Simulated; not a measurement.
## KCl (model cell, started as NiAs type): vibrational entropy S against temperature, fitted and tested on a withheld row

System: KCl (model cell, started as NiAs type), 2 K and 2 Cl in the cell, space group P6_3/mmc. Cell as run: a = 4.189, b = 4.189, c = 7.391 Å, angles 90.0, 90.0, 120.0°, 4 atoms. From the study “Lattice dynamics of KCl (model cell, started as NiAs type)”.

Method: DFT LDA, scalar-relativistic, plane waves, PAW; PAW set soft_1. Settings shared by all rows: cutoff 420 eV, 6×6×4 k-mesh, 3×3×2 q-mesh, fixed occupations, PAW set soft 1. The program's warnings: phonon interpolation lacks quadrupole term. Without the field, the optical modes at Γ span 102 to 180 cm⁻¹. With the macroscopic field of the longitudinal modes the top of the zone-centre spectrum lies at 229 cm⁻¹, against 180 cm⁻¹ without it. The starting cell was built on a prototype and not taken from a measurement, so the phase need not exist. These are harmonic frequencies at zero temperature: anharmonic shifts, linewidths and thermal expansion are left out.

Harmonic thermodynamic functions per atom, from the density of states. Interpolated from a 3×3×2 q mesh.

Computed values, one withheld:

```
temperature (K)  vibrational entropy S (J/mol-atom/K)
              0                                  0.00
             50                                  4.98
            100                                 15.19
            200                                 30.02
            300                                     ?
            400                                 46.63
            500                                 52.11
            600                                 56.61
            700                                 60.43
            800                                 63.74
            900                                 66.66
           1000                                 69.28
```

**Question.** Choose a law, fit it, and give the withheld vibrational entropy S (temperature = 300 K).

**Law.** At high temperature the harmonic entropy is S = 3R [ln(T/θ₀) + 1] + b/T², with kθ₀ the geometric mean of ħω, so S − 3R ln T is a straight line in 1/T² (3R = 24.943 J/(mol K), T in K). Only rows from 300 K up are used. In symbols, S − 3R ln T = c0 + c1 (10⁴/T²), with vibrational entropy S in J/mol-atom/K.

**Fit.** Least squares on 7 rows: the means are 0.026951 for 10⁴/T² and -102.955 for S − 3R ln T; the sums about the means are Sxx = 0.00210642 and Sxy = 0.00820224. So c1 = Sxy/Sxx = 3.8939 and c0 = -102.955 − c1 × 0.026951 = -103.06.

```
temperature (K)    10⁴/T²  S − 3R ln T  computed     fit  computed − fit
            400    0.0625    -102.8175     46.63  46.631          -0.001
            500      0.04    -102.9035     52.11  52.109           0.001
            600  0.027778    -102.9512     56.61  56.609           0.001
            700  0.020408    -102.9762     60.43  60.426           0.004
            800  0.015625    -102.9969     63.74  63.738           0.002
            900  0.012346    -103.0149     66.66  66.663          -0.003
           1000      0.01    -103.0229     69.28  69.282          -0.002
```

The intercept is 3R (1 − ln θ₀), so θ₀ = exp(1 − c0/3R) = 169 K, or 118 cm⁻¹.

**Prediction.** At temperature = 300 K, 10⁴/T² = 0.11111, the fit gives S − 3R ln T = -102.6273, so the law predicts 39.644 J/mol-atom/K. The computed value is 39.63 J/mol-atom/K, 0.014 below the prediction (under 0.1 % of it). The row lies beyond the fitted rows, so this is an extrapolation.

Cost of the run (DFPT phonons, LDA, KCl, 4 atoms, k-mesh 6×6×4, cutoff 420 eV, q-mesh 3×3×2): 99 s of wall time on 4 threads of Arm Neoverse V1, shared host.

[Logs are printed without paths, hosts, clocks, repeated set-up lines and the standing remarks that a program may print on its own settings, such as how far it seeks lower states.]

[Hosts, paths, dates, database ids (printed as entryN), source tags and the programs' standing remarks are cut or masked in the printed files.]
